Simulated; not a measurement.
# Y on Cu(111): change of the work function

How does one ordered layer of Y (bridge site) change the work function of Cu(111), and what dipole does each adsorbate carry?

Main program and level: unnamed code; plane-wave DFT, PBE, built-in PAW.

**1. Starting point**

The cell holds 4 atoms: 4 Cu. Cell: a = 2.553 Å, b = 2.553 Å, c = 24.253 Å, α = 90.0°, β = 90.0°, γ = 60.0°. Vacuum lies along c.

**2. The clean slab**

The bare slab comes first, as the zero from which every change is counted. The two lowest layers are held at bulk places and the upper ones relax. The dipole correction removes the false field that a one-sided slab makes across the periodic vacuum, so each face gets a flat vacuum level of its own.

input.yaml reads:

```yaml
crystal:
  lattice:
    - [2.5526554801, 0.0, 0.0]
    - [1.27632774, 2.2106644929, 0.0]
    - [0.0, 0.0, 24.2527034153]
  atoms:
    - { symbol: Cu, position: [0.0, 0.0, 0.3710926508] }
    - { symbol: Cu, position: [0.3333333333, 0.3333333333, 0.4570308836] }
    - { symbol: Cu, position: [0.6666666667, 0.6666666667, 0.5429691164] }
    - { symbol: Cu, position: [0.0, 0.0, 0.6289073492] }
kpoints:
  mp_grid: { grid: [13, 13, 1] }
hamiltonian:
  xc: pbe
scf:
  occupations: { method: fermi_dirac, width: 0.1 }
  convergence: { dr2_threshold: 1.0e-08 }
efield:
  axis: 3
  dipole_correction: true
  ramp_position: 0.97
  ramp_width: 0.06
relax:
  f_tol: 0.02
  max_steps: 60
  constraints: [{ sites: [0, 1] }]
output:
  write_potential: true
  write_density: true
  volumetric_format: npy
```

The run is started by

```
dft run input.yaml --threads 4 --pin off --max-ram 6144MiB --backend cpu --events-out ev --progress --plain --runs-dir out
```

Numbers of over 12 decimals in the logs are rounded to 6 here.

Output:

```text
Engine: dft, aarch64-unknown-linux-gnu
Pseudopotentials: kind: paw
Pseudopotential: Cu, paw, valence charge 19, recommended cutoff 420 eV (normal), Cu.paw
Functional definition: PBE
  parameter kappa = 0.804
  parameter beta = 0.066725
  exchange = pbe_x(kappa = kappa, mu = beta*pi^2/3)
  correlation = pbe_c(beta = beta)
Crystal: 4 atoms, lattice volume = 136.860 Å³
Basis set: ecut = 420 eV, 2739 PW (Γ), exchange–correlation on 36×36×360 points (8 copies of the dense FFT grid, shifted against one another)
Bands: 46, of which v1, the nominal top of the filled ones, is band 38 counted from 1 (37 counted from 0)
Symmetry: 6 space group operations
k-points: 21 of 169 (time reversal used)
Non-local potential: Cu, projectors of the file, l = 0: 3, l = 1: 2, l = 2: 3, l = 3: 1
PAW form: soft (Blöchl's): semilocal exchange-correlation on the pseudo side does not see the compensation charge
PAW one-centre angular grid: Cu, 590 points (default); XC on 64 Gauss nodes
Initial density: superposition of atomic densities (neutral atoms: chi_scale 0, normalization atom), corrected by the library's trained network
Initial wavefunctions: pseudopotential atomic-orbital guess
Functional: x = pbe(κ = 0.804, μ = 0.219515), c = pbe(β = 0.066725)
SCF iter   1: F=—  HF=-26499.775584 eV  |F-HF|=—  |Δ(HF+E_count)|=         —  Δρ=1.58e-3  dr2=3.12e-2  ethr=1.77e-3  p=0.000 e·Å  D=5.28e-14 V/Å  ΔV_dip=-0.00 eV  dr2_dipole=7.11e-8  V_vac-E_F(+/−)=4.76/4.76 eV  ⟨swp⟩=8.6  Hψ=4268  notcnv=0  defer=14
efield: sawtooth ramp at fractional position 0.9700 (set: `efield.ramp_position`, or a place that a band, a saddle search or an elastic batch's reference lends), width 0.0600; the density the first Hamiltonian is built on has a dipole p = 0.000 e·Å; the dipole correction subtracts the counter field D = 5.28e-14 V/Å, which shifts the + side's vacuum level by -0.00 eV against the − side's; the planar-averaged density in the ramp window peaks in size at 4.1e-5 e/Å³
preconditioner: auto → LDOS  [metal: Δε(μ)=0.060 eV  Ē_g=8.396 eV  σ=0.100 eV  W_gap=0.15  n_scr=18 (ndim 8)  ℏωp=21.1 eV  f_vac=0.614  D(μ)=1.58/eV (n_scr^D=10)  β→1.0]
SCF iter   2: F=—  HF=-26499.778990 eV  |F-HF|=—  |Δ(HF+E_count)|=   3.41e-3  Δρ=3.28e-3  dr2=1.06e-2  ethr=4.11e-5  p=-0.000 e·Å  D=-2.36e-5 V/Å  ΔV_dip=0.00 eV  dr2_dipole=7.07e-8  V_vac-E_F(+/−)=4.82/4.82 eV  ⟨swp⟩=2.8  Hψ=1892  notcnv=0  defer=27
SCF iter   3: F=—  HF=-26499.777021 eV  |F-HF|=—  |Δ(HF+E_count)|=   1.97e-3  Δρ=5.15e-4  dr2=3.62e-4  ethr=1.39e-5  p=-0.000 e·Å  D=-7.60e-6 V/Å  ΔV_dip=0.00 eV  dr2_dipole=4.84e-8  V_vac-E_F(+/−)=4.81/4.81 eV  ⟨swp⟩=2.0  Hψ=1367  notcnv=0  defer=27
SCF iter   4: F=—  HF=-26499.777121 eV  |F-HF|=—  |Δ(HF+E_count)|=   1.00e-4  Δρ=6.34e-4  dr2=5.50e-4  ethr=4.76e-7  p=-0.000 e·Å  D=-2.31e-6 V/Å  ΔV_dip=0.00 eV  dr2_dipole=1.34e-9  V_vac-E_F(+/−)=4.81/4.81 eV  ⟨swp⟩=3.0  Hψ=1979  notcnv=0  defer=27
SCF iter   5: F=—  HF=-26499.777107 eV  |F-HF|=—  |Δ(HF+E_count)|=   1.44e-5  Δρ=1.85e-4  dr2=2.94e-5  ethr=4.76e-7  p=0.000 e·Å  D=7.77e-7 V/Å  ΔV_dip=-0.00 eV  dr2_dipole=1.35e-12  V_vac-E_F(+/−)=4.82/4.82 eV  ⟨swp⟩=2.0  Hψ=1418  notcnv=0  defer=27
SCF iter   6: F=—  HF=-26499.777113 eV  |F-HF|=—  |Δ(HF+E_count)|=   6.49e-6  Δρ=1.11e-4  dr2=1.11e-5  ethr=3.87e-8  p=0.000 e·Å  D=5.81e-7 V/Å  ΔV_dip=-0.00 eV  dr2_dipole=4.03e-11  V_vac-E_F(+/−)=4.82/4.82 eV  ⟨swp⟩=2.9  Hψ=1794  notcnv=0  defer=27
SCF iter   7: F=—  HF=-26499.777115 eV  |F-HF|=—  |Δ(HF+E_count)|=   1.61e-6  Δρ=4.02e-5  dr2=1.75e-6  ethr=1.46e-8  p=0.000 e·Å  D=3.49e-7 V/Å  ΔV_dip=-0.00 eV  dr2_dipole=1.50e-11  V_vac-E_F(+/−)=4.82/4.82 eV  ⟨swp⟩=2.3  Hψ=1196  notcnv=0  defer=27
SCF iter   8: F=—  HF=-26499.777115 eV  |F-HF|=—  |Δ(HF+E_count)|=   3.59e-7  Δρ=4.61e-6  dr2=7.12e-8  ethr=2.30e-9  p=0.000 e·Å  D=1.26e-7 V/Å  ΔV_dip=-0.00 eV  dr2_dipole=9.02e-13  V_vac-E_F(+/−)=4.82/4.82 eV  ⟨swp⟩=2.0  Hψ=1330  notcnv=0  defer=27
SCF iter   9: F=-26499.777115 eV  HF=-26499.777115 eV  |F-HF|=5.19e-8  |Δ(HF+E_count)|=   1.04e-7  Δρ=1.81e-6  dr2=5.65e-9  ethr=1.32e-11  p=-0.000 e·Å  D=-9.04e-8 V/Å  ΔV_dip=0.00 eV  dr2_dipole=7.42e-13  V_vac-E_F(+/−)=4.82/4.82 eV  ⟨swp⟩=8.0  Hψ=6956  notcnv=0
SCF 1 converged in 9 iterations: F = -26499.777115 eV  dr2 = 5.65e-9
  greatest PAW one-centre occupation: 1.000 electrons in one spin orbital (limit 2), on the Cu atom at site 0 (counted from 0), in its partial waves of l = 0
relax step   1: F+E_penalty+E_count = -26499.77711533 eV  Δ(F+E_penalty+E_count) = +0.000e0 eV  max|allowed force component| = 4.533e-2 eV/Å  Δτ_max = 0.0000 Å  (9 SCF iters, accepted)
Initial density: handed on by an earlier stage of this run
Initial wavefunctions: those handed on with the density
iter 1 solved again at ethr=1.62e-7 eV; its pass at ethr=3.10e-3 eV (dr2=1.23e-4 eV) is discarded
SCF iter   1: F=—  HF=-26499.777334 eV  |F-HF|=—  |Δ(HF+E_count)|=         —  Δρ=4.21e-4  dr2=1.23e-4  ethr=1.62e-7  p=0.000 e·Å  D=2.12e-7 V/Å  ΔV_dip=-0.00 eV  dr2_dipole=4.28e-7  V_vac-E_F(+/−)=4.82/4.82 eV  ⟨swp⟩=2.8  Hψ=3048  notcnv=0  defer=34
efield: sawtooth ramp at fractional position 0.9700 (set: `efield.ramp_position`, or a place that a band, a saddle search or an elastic batch's reference lends), width 0.0600; the density the first Hamiltonian is built on has a dipole p = 0.000 e·Å; the dipole correction subtracts the counter field D = 2.12e-7 V/Å, which shifts the + side's vacuum level by -0.00 eV against the − side's; the planar-averaged density in the ramp window peaks in size at 2.7e-5 e/Å³
preconditioner: auto → LDOS  [metal: Δε(μ)=0.061 eV  Ē_g=8.474 eV  σ=0.100 eV  W_gap=0.15  n_scr=18 (ndim 8)  ℏωp=21.1 eV  f_vac=0.614  D(μ)=1.59/eV (n_scr^D=10)  β→1.0]
SCF iter   2: F=—  HF=-26499.777298 eV  |F-HF|=—  |Δ(HF+E_count)|=   3.63e-5  Δρ=2.68e-4  dr2=9.86e-5  ethr=1.62e-7  p=0.000 e·Å  D=2.08e-4 V/Å  ΔV_dip=-0.01 eV  dr2_dipole=1.32e-5  V_vac-E_F(+/−)=4.82/4.82 eV  ⟨swp⟩=2.0  Hψ=1652  notcnv=0  defer=34
SCF iter   3: F=—  HF=-26499.777296 eV  |F-HF|=—  |Δ(HF+E_count)|=   1.50e-6  Δρ=3.14e-4  dr2=8.63e-5  ethr=1.30e-7  p=-0.000 e·Å  D=-5.56e-5 V/Å  ΔV_dip=0.00 eV  dr2_dipole=2.88e-6  V_vac-E_F(+/−)=4.82/4.82 eV  ⟨swp⟩=2.0  Hψ=1696  notcnv=0  defer=34
SCF iter   4: F=—  HF=-26499.777280 eV  |F-HF|=—  |Δ(HF+E_count)|=   1.61e-5  Δρ=9.14e-5  dr2=8.37e-6  ethr=1.13e-7  p=-0.000 e·Å  D=-2.47e-5 V/Å  ΔV_dip=0.00 eV  dr2_dipole=4.91e-7  V_vac-E_F(+/−)=4.82/4.82 eV  ⟨swp⟩=2.2  Hψ=1252  notcnv=0  defer=34
SCF iter   5: F=—  HF=-26499.777278 eV  |F-HF|=—  |Δ(HF+E_count)|=   2.26e-6  Δρ=4.39e-5  dr2=1.79e-6  ethr=1.10e-8  p=0.000 e·Å  D=2.79e-6 V/Å  ΔV_dip=-0.00 eV  dr2_dipole=1.25e-7  V_vac-E_F(+/−)=4.82/4.82 eV  ⟨swp⟩=2.1  Hψ=1358  notcnv=0  defer=34
SCF iter   6: F=—  HF=-26499.777277 eV  |F-HF|=—  |Δ(HF+E_count)|=   3.71e-7  Δρ=8.47e-6  dr2=1.30e-7  ethr=2.35e-9  p=-0.000 e·Å  D=-1.83e-6 V/Å  ΔV_dip=0.00 eV  dr2_dipole=2.65e-8  V_vac-E_F(+/−)=4.82/4.82 eV  ⟨swp⟩=2.0  Hψ=1393  notcnv=0  defer=34
SCF iter   7: F=-26499.777278 eV  HF=-26499.777277 eV  |F-HF|=4.39e-8  |Δ(HF+E_count)|=   1.10e-7  Δρ=2.01e-6  dr2=5.57e-9  ethr=1.32e-11  p=-0.000 e·Å  D=-8.49e-7 V/Å  ΔV_dip=0.00 eV  dr2_dipole=9.45e-10  V_vac-E_F(+/−)=4.82/4.82 eV  ⟨swp⟩=8.7  Hψ=7235  notcnv=0
SCF 2 converged in 7 iterations: F = -26499.777278 eV  dr2 = 5.57e-9
relax step   2: F+E_penalty+E_count = -26499.77727754 eV  Δ(F+E_penalty+E_count) = -1.622e-4 eV  max|allowed force component| = 2.714e-2 eV/Å  Δτ_max = 0.0046 Å  (7 SCF iters, accepted)
SCF iter   1: F=—  HF=-26499.777469 eV  |F-HF|=—  |Δ(HF+E_count)|=         —  Δρ=5.59e-4  dr2=2.15e-4  ethr=2.86e-6  p=-0.000 e·Å  D=-4.58e-7 V/Å  ΔV_dip=0.00 eV  dr2_dipole=1.30e-7  V_vac-E_F(+/−)=4.82/4.82 eV  ⟨swp⟩=2.9  Hψ=1965  notcnv=0  defer=34
efield: sawtooth ramp at fractional position 0.9700 (set: `efield.ramp_position`, or a place that a band, a saddle search or an elastic batch's reference lends), width 0.0600; the density the first Hamiltonian is built on has a dipole p = -0.000 e·Å; the dipole correction subtracts the counter field D = -4.58e-7 V/Å, which shifts the + side's vacuum level by +0.00 eV against the − side's; the planar-averaged density in the ramp window peaks in size at 2.7e-5 e/Å³
preconditioner: auto → LDOS  [metal: Δε(μ)=0.062 eV  Ē_g=8.471 eV  σ=0.100 eV  W_gap=0.15  n_scr=18 (ndim 8)  ℏωp=21.1 eV  f_vac=0.613  D(μ)=1.59/eV (n_scr^D=10)  β→1.0]
SCF iter   2: F=—  HF=-26499.777389 eV  |F-HF|=—  |Δ(HF+E_count)|=   7.99e-5  Δρ=3.74e-4  dr2=1.86e-4  ethr=2.83e-7  p=0.000 e·Å  D=2.83e-4 V/Å  ΔV_dip=-0.01 eV  dr2_dipole=2.51e-5  V_vac-E_F(+/−)=4.81/4.82 eV  ⟨swp⟩=2.1  Hψ=1929  notcnv=0  defer=33
SCF iter   3: F=—  HF=-26499.777399 eV  |F-HF|=—  |Δ(HF+E_count)|=   1.01e-5  Δρ=5.40e-4  dr2=2.40e-4  ethr=2.44e-7  p=-0.000 e·Å  D=-9.64e-5 V/Å  ΔV_dip=0.00 eV  dr2_dipole=4.69e-6  V_vac-E_F(+/−)=4.82/4.82 eV  ⟨swp⟩=2.0  Hψ=1749  notcnv=0  defer=33
SCF iter   4: F=—  HF=-26499.777364 eV  |F-HF|=—  |Δ(HF+E_count)|=   3.55e-5  Δρ=1.82e-4  dr2=2.82e-5  ethr=2.44e-7  p=-0.000 e·Å  D=-5.48e-5 V/Å  ΔV_dip=0.00 eV  dr2_dipole=3.96e-7  V_vac-E_F(+/−)=4.82/4.82 eV  ⟨swp⟩=2.0  Hψ=1282  notcnv=0  defer=33
SCF iter   5: F=—  HF=-26499.777366 eV  |F-HF|=—  |Δ(HF+E_count)|=   2.40e-6  Δρ=9.67e-5  dr2=7.63e-6  ethr=3.71e-8  p=0.000 e·Å  D=1.06e-5 V/Å  ΔV_dip=-0.00 eV  dr2_dipole=2.19e-7  V_vac-E_F(+/−)=4.82/4.82 eV  ⟨swp⟩=2.0  Hψ=1328  notcnv=0  defer=33
SCF iter   6: F=—  HF=-26499.777361 eV  |F-HF|=—  |Δ(HF+E_count)|=   5.06e-6  Δρ=2.58e-5  dr2=7.02e-7  ethr=1.00e-8  p=0.000 e·Å  D=8.18e-6 V/Å  ΔV_dip=-0.00 eV  dr2_dipole=6.34e-8  V_vac-E_F(+/−)=4.82/4.82 eV  ⟨swp⟩=2.1  Hψ=1360  notcnv=0  defer=33
SCF iter   7: F=-26499.777361 eV  HF=-26499.777361 eV  |F-HF|=8.72e-8  |Δ(HF+E_count)|=   6.54e-8  Δρ=3.14e-6  dr2=7.39e-9  ethr=1.32e-11  p=0.000 e·Å  D=1.14e-5 V/Å  ΔV_dip=-0.00 eV  dr2_dipole=4.35e-10  V_vac-E_F(+/−)=4.82/4.82 eV  ⟨swp⟩=9.1  Hψ=7765  notcnv=0
SCF 3 converged in 7 iterations: F = -26499.777361 eV  dr2 = 7.39e-9
relax step   3: F+E_penalty+E_count = -26499.77736100 eV  Δ(F+E_penalty+E_count) = -8.346e-5 eV  max|allowed force component| = 4.979e-4 eV/Å  Δτ_max = 0.0063 Å  (7 SCF iters, accepted)
NSCF: frozen V_eff on 21 k-points
the band table was solved once a step of the walk had ended and its energy, with any forces and stress, was formed, with the checks that follow a solve (5160 applications of the Hamiltonian). They found nothing against the state; the energy, forces and stress were not computed again (output.eigenvalues in the input reference)
WARN: The output density's exchange-correlation potential varies sharply where the density is thin. Do not read a vacuum level from v_tot or v_xc, or from such a field of the output density. On a cell that repeats whose density bears no net charge and no dipole along the vacuum's axis use v_es (v_loc + v_h of the components); under efield.dipole_correction with no amplitude use v_es + v_field, which holds any externa [...]
SCF converged after 7 iterations
Free energy (F): -26499.777361 eV
Harris-Foulkes:  -26499.777361 eV  (|F-HF|=8.72e-8)
Internal energy: -26499.726160 eV  (E = F + TS)
E sigma→0 (E₀):  -26499.751761 eV
Entropy (-TS):   -0.051201 eV (-12.800 meV/atom)
Fermi energy:    2.669712 eV
Dipole field:    D = -0.000023 V/Å  (p = -0.000017 e·Å, saw-weighted, corrected)
Work function:   Φ+ = 4.8204 eV   Φ− = 4.8198 eV
Levels:          The Fermi level and band energies are counted from a zero that moves with the ramp; work functions are not
--- Per-component energies (eV) ---
  E_band       = -2495.306319
  E_kinetic    = 1198.599895
  E_local      = -181314.282114  (includes V_loc(G=0)·N_el)
  E_nonlocal   = 1563.684232
  E_hartree    = 89165.534265
  E_xc         = -355.961963
  E_vxc        = -459.133568  (∫ρ·V_xc dr)
  E_paw        = -6655.744888  (= ΣΔE_a)
  E_vpaw       = -1815.244543  (= ΣTr[D̂ρ^β])
  E_aug_tail   = 0.001088  (compensation charges beyond the density's cutoff)
  E_efield     = 0.000000  (sawtooth field / dipole correction)
  E_vefield    = 0.000009  (∫n·V_field dr)
  E_ewald      = 69898.443325
  E_smearing   = -0.051201  (= −TS)
  E_closure    = 0.000000  (closes the sum)
  Σ components = -26499.777361   (vs F -26499.777361, Δ=0.00e0)
--- Forces (eV/Å), atoms counted from 1 ---
  atom   1  Cu     0.00000000     0.00000000     0.00296109
  atom   2  Cu     0.00000000     0.00000000    -0.00321279
  atom   3  Cu    -0.00000000     0.00000000     0.00049794
  atom   4  Cu    -0.00000000    -0.00000000    -0.00020925
  max |Σ_I F_I| component: 3.70e-5 eV/Å
--- Band table (eV; the first three rows and the last of 21) ---
  k-point 0: bands = [... 34 lower, 0.6919, 1.0181, 1.0181, 1.1288, 1.1288, 1.4928, 2.4542, 6.9328, ... 4 higher]
  k-point 1: bands = [... 34 lower, 0.7141, 0.8100, 0.9390, 1.0146, 1.1303, 1.8749, 2.9307, 7.0844, ... 4 higher]
  k-point 2: bands = [... 34 lower, 0.6407, 0.7009, 1.0046, 1.1337, 1.1382, 2.5254, 3.9293, 7.5389, ... 4 higher]
  k-point 20: bands = [... 34 lower, 1.0445, 1.0925, 4.9135, 5.8351, 6.8798, 7.2340, 7.4013, 8.3244, ... 4 higher]
--- Relaxed structure (3 steps of the walk, 3 accepted, 0 SCFs on fresh bases) ---
  F+E_penalty+E_count = -26499.77736100 eV   max|allowed force component| = 4.979e-4 eV/Å
  atoms:
    - { symbol: Cu, position: [0.0, 0.0, 0.3710926508] }
    - { symbol: Cu, position: [0.333333, 0.333333, 0.4570308836] }
    - { symbol: Cu, position: [0.666667, 0.666667, 0.543419] }
    - { symbol: Cu, position: [4.42263855686318e-19, 0, 0.629327] }
```

It took 8.5 s on 4 threads of Arm Neoverse V2, shared host; peak memory 0.54 GiB.

Relaxation path:

```csv
step,energy less that of the first step (eV),largest force component (eV/Å)
1,0.0000,0.0453
2,-0.0002,0.0271
3,-0.0002,0.0005
```

Forces are held to the 6 operations that the run works with; a distortion that breaks them can't arise in this run.

The atoms that moved most (Å):

```csv
atom,dx,dy,dz,length
Cu3,0.000,0.000,0.011,0.011
Cu4,0.000,0.000,0.010,0.010
```

The relaxed structure:

```xyz
4
Lattice="2.5527 0.0000 0.0000 1.2763 2.2107 0.0000 0.0000 0.0000 24.2527" Properties=species:S:1:pos:R:3
Cu    0.0000    0.0000    9.0000
Cu    1.2763    0.7369   11.0842
Cu    2.5527    1.4738   13.1794
Cu    0.0000    0.0000   15.2629
```

Numbers from this step:

| Quantity | Value |
| --- | --- |
| energy at zero smearing | -26499.7518 eV |
| work function, upper face | 4.820 eV |
| dipole along the normal | -1.70e-5 e·Å |

Running mean over 2.084 Å of the planar mean; the ramp of the sawtooth is left out. The electron's electrostatic potential energy less the Fermi level by z:

z (Å), electron's electrostatic potential energy less the Fermi level (eV) and a bar from the least value:
```
      3.0       4.82 ##############################
      3.5       4.82 ##############################
      4.0       4.82 ##############################
      4.5       4.82 ##############################
      5.0       4.82 ##############################
      5.5       4.81 ##############################
      6.0       4.77 ##############################
      6.5       4.63 ##############################
      7.0       4.15 #############################
      7.5       2.06 ########################
      8.0      -2.68 ##############
      8.5      -7.04 ####
      9.0      -8.46 #
      9.5      -8.67 
     10.0      -8.74 
     10.5      -8.80 
     11.0      -8.84 
     11.5      -8.81 
     12.0      -8.74 
     12.5      -8.76 
     13.0      -8.84 
     13.5      -8.83 
     14.0      -8.78 
     14.5      -8.72 
     15.0      -8.62 
     15.5      -8.11 ##
     16.0      -5.26 ########
     16.5      -0.24 ###################
     17.0       3.42 ###########################
     17.5       4.46 #############################
     18.0       4.72 ##############################
     18.5       4.79 ##############################
     19.0       4.81 ##############################
     19.5       4.82 ##############################
     20.0       4.82 ##############################
     20.5       4.82 ##############################
     21.0       4.82 ##############################
```

The relaxation took 3 steps and lowered the energy by 2.5e-4 eV; the largest force on the free atoms ends at 5.0e-4 eV/Å.

The work function of the upper face is 4.82 eV.

(Continued in part 2 of 4.)

[Logs are printed without paths, hosts, clocks, repeated set-up lines and the standing remarks that a program may print on its own settings, such as how far it seeks lower states.]

[Hosts, paths, dates, database ids (printed as entryN), source tags and the programs' standing remarks are cut or masked in the printed files.]

[Maps of the electrostatic potential energy from the program leave out the sawtooth potential of an applied field or a dipole correction, so their vacuum need not be flat; planar profiles and work functions include it.]
